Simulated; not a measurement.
# Mg(0001) / 5.0 Å vacuum / Mg(0001): how fine must the k-mesh be?, part 2 of 2

How does the current of Mg(0001) / 5.0 Å vacuum / Mg(0001) move with the k-mesh?

unnamed code; plane-wave DFT, PBE, PAW files; density and current solved under bias between two reservoirs (Landauer), atoms on ideal sites.

So far. Step 4 (Transmission mesh of span 50 Å): The biased cycles converged, and the potential of a lead differs from one period to the next by at most 36 meV, within some hundredths of an eV as wanted.

## 5. Transmission mesh of span 90 Å

This rung takes 11×11 points for the density and 34×34 for the transmission; the ladder names a rung by the width, 90 Å, that the transmission's count times the spacing of lattice rows has to reach.

input.yaml

```yaml
crystal:
  lattice:
    - [3.20927, 0.0, 0.0]
    - [-1.604635, 2.7793093476, 0.0]
    - [0.0, 0.0, 65.89297]
  atoms:
    - { symbol: Mg, position: [0.3333333333, 0.6666666667, 0.1062328804] }
    - { symbol: Mg, position: [0.6666666667, 0.3333333333, 0.1457691921] }
    - { symbol: Mg, position: [0.3333333333, 0.6666666667, 0.1853055038] }
    - { symbol: Mg, position: [0.6666666667, 0.3333333333, 0.2248418154] }
    - { symbol: Mg, position: [0.3333333333, 0.6666666667, 0.2643781271] }
    - { symbol: Mg, position: [0.6666666667, 0.3333333333, 0.3039144388] }
    - { symbol: Mg, position: [0.3333333333, 0.6666666667, 0.3434507505] }
    - { symbol: Mg, position: [0.6666666667, 0.3333333333, 0.3829870622] }
    - { symbol: Mg, position: [0.3333333333, 0.6666666667, 0.4225233739] }
    - { symbol: Mg, position: [0.6666666667, 0.3333333333, 0.4620596856] }
    - { symbol: Mg, position: [0.6666666667, 0.3333333333, 0.5379403144] }
    - { symbol: Mg, position: [0.3333333333, 0.6666666667, 0.5774766261] }
    - { symbol: Mg, position: [0.6666666667, 0.3333333333, 0.6170129378] }
    - { symbol: Mg, position: [0.3333333333, 0.6666666667, 0.6565492495] }
    - { symbol: Mg, position: [0.6666666667, 0.3333333333, 0.6960855612] }
    - { symbol: Mg, position: [0.3333333333, 0.6666666667, 0.7356218729] }
    - { symbol: Mg, position: [0.6666666667, 0.3333333333, 0.7751581846] }
    - { symbol: Mg, position: [0.3333333333, 0.6666666667, 0.8146944962] }
    - { symbol: Mg, position: [0.6666666667, 0.3333333333, 0.8542308079] }
    - { symbol: Mg, position: [0.3333333333, 0.6666666667, 0.8937671196] }
kpoints:
  mp_grid: { grid: [11, 11, 1] }
hamiltonian:
  xc: pbe
scf:
  occupations: { method: fermi_dirac, width: 0.1 }
  max_iter: 80
output:
  current_voltage:
    leads: [[4, 6], [14, 16]]
    bias: [0.5]
    kmesh: [34, 34]
    de: 0.036
    electrode_ends: [9, 10]
  write_potential: true
  write_density: true
  volumetric_format: npy
```

The run is started by

```bash
$ dft run input.yaml --threads 8 --pin off --max-ram 14336MiB --backend cpu --events-out ev --progress --plain --runs-dir out
```

Numbers of over 12 decimals in the logs are rounded to 6 here.

Output:

```text
[...]
Crystal: 20 atoms, lattice volume = 587.736 Å³
Basis set: ecut = 420 eV, 11681 PW (Γ)
Bands: 120, of which v1, the nominal top of the filled ones, is band 100 counted from 1 (99 counted from 0)
Symmetry: 12 space group operations
[...]
k-points: 16 of 121 (time reversal used)
[...]
SCF iter   1: F=—  HF=-38475.077974 eV  |F-HF|=—  |Δ(HF+E_count)|=         —  Δρ=1.04e-3  dr2=4.56e-1  ethr=1.77e-3  ⟨swp⟩=10.6  Hψ=8505  notcnv=0  defer=26
[...]
SCF iter   6: F=-38475.072850 eV  HF=-38475.072850 eV  |F-HF|=2.95e-8  |Δ(HF+E_count)|=   7.48e-8  Δρ=1.20e-6  dr2=5.30e-8  ethr=5.00e-11  ⟨swp⟩=13.2  Hψ=7542  notcnv=0
SCF 1 converged in 6 iterations: F = -38475.072850 eV  dr2 = 5.30e-8
[...]
bias +0 V, iteration  1: dr2 2.41e-2 eV, mean Fermi level 3.6344 eV
bias +0 V, iteration  2: dr2 1.09e-4 eV, mean Fermi level 3.6382 eV
bias +0 V, iteration  3: dr2 9.99e-6 eV, mean Fermi level 3.6386 eV
bias +0 V, iteration  4: dr2 2.62e-7 eV, mean Fermi level 3.6388 eV
bias +0 V, iteration  5: dr2 1.09e-8 eV, mean Fermi level 3.6389 eV
bias +0.5 V, iteration  1: dr2 5.68e1 eV, mean Fermi level 3.6627 eV
bias +0.5 V, iteration  2: dr2 1.19e0 eV, mean Fermi level 3.6393 eV
bias +0.5 V, iteration  3: dr2 4.92e-3 eV, mean Fermi level 3.6388 eV
bias +0.5 V, iteration  4: dr2 8.74e-5 eV, mean Fermi level 3.6387 eV
bias +0.5 V, iteration  5: dr2 5.16e-6 eV, mean Fermi level 3.6387 eV
bias +0.5 V, iteration  6: dr2 8.33e-7 eV, mean Fermi level 3.6388 eV
bias +0.5 V, iteration  7: dr2 4.51e-8 eV, mean Fermi level 3.6388 eV
transmission: 437 of 4218 steps passed
transmission: 844 of 4218 steps passed
[...]
transmission: 4218 of 4218 steps passed
[...]
SCF converged after 6 iterations
Free energy (F): -38475.072850 eV
[...]
Internal energy: -38474.807281 eV  (E = F + TS)
E sigma→0 (E₀):  -38474.940065 eV
Entropy (-TS):   -0.265568 eV (-13.278 meV/atom)
Fermi energy:    3.630703 eV
[...]
--- Band table (eV; the first three rows and the last of 16) ---
  k-point 0: bands = [... 96 lower, 0.6606, 0.7469, 1.5337, 1.6893, 2.2298, 2.4171, 3.3576, 3.5636, ... 16 higher]
  k-point 1: bands = [... 96 lower, 0.8167, 0.9027, 1.6892, 1.8452, 2.3792, 2.5665, 3.5094, 3.7140, ... 16 higher]
  k-point 2: bands = [... 96 lower, 1.2826, 1.3678, 2.1527, 2.3095, 2.8272, 3.0140, 3.9598, 4.1605, ... 16 higher]
  k-point 15: bands = [... 96 lower, 3.6063, 3.6214, 3.6224, 3.6408, 4.2112, 4.2114, 4.2836, 4.2921, ... 16 higher]
--- Current–voltage curve ---
[...]
electrodes : end at 30.45 and 35.45 Å
  density    : 161 bands, filled at a thermal energy of 1.000e-1 eV; current at 300 K
[...]
At 0 V the conductance is 8.5121e-6 S, 9.5432e13 S/m².
```

It took 4.1 min on 8 threads of Arm Neoverse V1, shared host; peak memory 3.7 GiB.

This step gave:

```yaml
free_energy: -38475.0728 eV
energy_at_zero_smearing: -38474.9401 eV
fermi_energy: 3.631 eV
conductance_at_0_v: 9.54e13 S/m²
conductance_at_0_v_per_cell: 0.1099 G₀
current_at_0p5_v: 3.34e-6 A
voltage_drop_at_0p5_v: 0.4467 V
i_v_at_the_lowest_positive_bias_per_cell: 0.08614 G₀
```

Cell area 8.920 Å². The current through one cell, I by bias:

| bias (V) | current through one cell, I (μA) |
| --- | --- |
| 0.000 | 0 |
| 0.500 | 3.34 |

Curves for up to five of the biases; the window between the two Fermi levels is ±V/2. Transmission per spin, zone mean against energy, zero at the mean Fermi level; read off at these points:

| energy (eV) | 0 V | 0.5 V |
| --- | --- | --- |
| -0.540 | - | 0.0601 |
| -0.504 | - | 0.0624 |
| -0.468 | - | 0.0615 |
| -0.432 | - | 0.0622 |
| -0.396 | - | 0.0648 |
| -0.360 | - | 0.0668 |
| -0.324 | - | 0.0686 |
| -0.288 | 0.0914 | 0.0697 |
| -0.252 | 0.0917 | 0.0716 |
| -0.216 | 0.0931 | 0.0731 |
| -0.180 | 0.0964 | 0.0737 |
| -0.144 | 0.0996 | 0.0750 |
| -0.108 | 0.103 | 0.0781 |
| -0.072 | 0.106 | 0.0823 |
| -0.036 | 0.108 | 0.0838 |
| 0.000 | 0.110 | 0.0853 |
| 0.036 | 0.111 | 0.0878 |
| 0.072 | 0.113 | 0.0918 |
| 0.108 | 0.119 | 0.0949 |
| 0.144 | 0.124 | 0.0953 |
| 0.180 | 0.125 | 0.100 |
| 0.216 | 0.134 | 0.0982 |
| 0.252 | 0.130 | 0.103 |
| 0.288 | 0.134 | 0.104 |
| 0.324 | - | 0.110 |
| 0.360 | - | 0.114 |
| 0.396 | - | 0.117 |
| 0.432 | - | 0.126 |
| 0.468 | - | 0.125 |
| 0.504 | - | 0.133 |
| 0.540 | - | 0.140 |

Open channels of the leads at 0 V, zone mean against energy, zero at the Fermi level:

| energy (eV) | channels left | channels right |
| --- | --- | --- |
| -0.288 | 0.831 | 0.831 |
| -0.252 | 0.847 | 0.847 |
| -0.216 | 0.842 | 0.842 |
| -0.180 | 0.878 | 0.878 |
| -0.144 | 0.868 | 0.868 |
| -0.108 | 0.914 | 0.914 |
| -0.072 | 0.904 | 0.904 |
| -0.036 | 0.888 | 0.888 |
| 0.000 | 0.899 | 0.899 |
| 0.036 | 0.914 | 0.914 |
| 0.072 | 0.899 | 0.899 |
| 0.108 | 0.909 | 0.909 |
| 0.144 | 0.935 | 0.935 |
| 0.180 | 0.946 | 0.946 |
| 0.216 | 0.956 | 0.956 |
| 0.252 | 0.987 | 0.987 |
| 0.288 | 1.03 | 1.03 |

Hartree potential energy less that at 0 V, planar mean, 0.5 V against z:

| z (Å) | Hartree potential energy less that at 0 V, planar mean, 0.5 V (eV) |
| --- | --- |
| 2 | 0.100 |
| 4 | 0.196 |
| 6 | 0.253 |
| 8 | 0.249 |
| 10 | 0.246 |
| 12 | 0.244 |
| 14 | 0.237 |
| 16 | 0.232 |
| 18 | 0.228 |
| 20 | 0.226 |
| 22 | 0.227 |
| 24 | 0.224 |
| 26 | 0.216 |
| 28 | 0.214 |
| 30 | 0.219 |
| 32 | 0.162 |
| 34 | -0.183 |
| 36 | -0.222 |
| 38 | -0.215 |
| 40 | -0.219 |
| 42 | -0.225 |
| 44 | -0.225 |
| 46 | -0.222 |
| 48 | -0.226 |
| 50 | -0.233 |
| 52 | -0.238 |
| 54 | -0.243 |
| 56 | -0.244 |
| 58 | -0.249 |
| 60 | -0.252 |
| 62 | -0.189 |
| 64 | -0.0910 |

The conductance at 0 V is 9.5e13 S/m², 2.5 % under the 9.8e13 S/m² of the last finished run.

## 6. Current against the setting

This step: plane-wave DFT, PBE, PAW files; density and current solved under bias between two reservoirs (Landauer), atoms on ideal sites; current against the mesh across the current.

Current at 0.5 V against span of the transmission's mesh:

| span of the transmission's mesh (Å) | current at 0.5 V (μA) |
| --- | --- |
| 12.0 | 2.77 |
| 25.0 | 3.63 |
| 50.0 | 3.44 |
| 90.0 | 3.34 |

Conductance at 0 V against span of the transmission's mesh:

| span of the transmission's mesh (Å) | conductance at 0 V (S/m²) |
| --- | --- |
| 12.0 | 7.6e13 |
| 25.0 | 9.4e13 |
| 50.0 | 9.8e13 |
| 90.0 | 9.5e13 |

## 7. What came out

```json
{"current at 0.5 V, least span asked of the mesh across the current 50 Å": "3.436 µA", "current at 0.5 V, least span asked of the mesh across the current 90 Å": "3.337 µA"}
```

**Reading.** Over the ladder the current at 0.5 V spans 31 %. Against the dearest finished run (4.1 min), the cheapest (41 s) is 17 % off in the current and the next-dearest (97 s) 3.0 %. The dearest run is a reference, not a converged limit. Both meshes change along the ladder, but the two middle rungs share the density's mesh: between them the current moves by 5.3 %, the effect of the transmission's mesh alone. On every other k-point the current of the dearest run differs by up to 0.33 % (at 0.5 V), a sign, though no proof, that the mesh serves. The drop across the junction at 0.5 V runs from 0.444 to 0.456 V, and the leads' misfit from 36 to 79 meV.

[Logs are printed without paths, hosts, clocks, repeated set-up lines and the standing remarks that a program may print on its own settings, such as how far it seeks lower states.]

[Hosts, paths, dates, database ids (printed as entryN), source tags and the programs' standing remarks are cut or masked in the printed files.]
